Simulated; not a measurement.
Records of electronic-structure calculations.

```xyz
5
Lattice="4.282 0.000 0.000 0.000 4.282 0.000 0.000 0.000 4.282" Properties=species:S:1:pos:R:3 pbc="T T T" subject="Is Ta3GaC antiperovskite a stable metal?" method="DFT PBE, scalar-relativistic, plane waves, PAW" program="unnamed code" settings_of_one_run="cutoff 420 eV, 6×6×6 k-mesh, Methfessel-Paxton occupations, smearing width 0.2 eV, 2×2×2 q-mesh" cost="4 runs, 3.1 min in all on 4 threads of Arm Neoverse V2, shared host (the runs of this entry)" notes="The structure was built from a prototype and need not be the compound’s stable phase. The program’s warnings: vibrations at or below zero. No spin–orbit coupling, which matters for Ta. The structure is a hand-built model. The structure was built by hand as an ordered model, and its stability against other phases was not tested." phonon_run_of_the_rows_without_a_label_of_their_own="PBE, q 2×2×2, k 6×6×6" softest_mode_on_the_q_mesh="-108 cm⁻¹ at q = (0.5, 0.5, 0)" highest_frequency_solved_or_plainly_interpolated="684 cm⁻¹"
Ga    0.000    0.000    0.000
Ta    2.141    2.141    0.000
Ta    2.141    0.000    2.141
Ta    0.000    2.141    2.141
C     2.141    2.141    2.141
```

[Logs are printed without paths, hosts, clocks, repeated set-up lines and the standing remarks that a program may print on its own settings, such as how far it seeks lower states.]

[Hosts, paths, dates, database ids (printed as entryN), source tags and the programs' standing remarks are cut or masked in the printed files.]
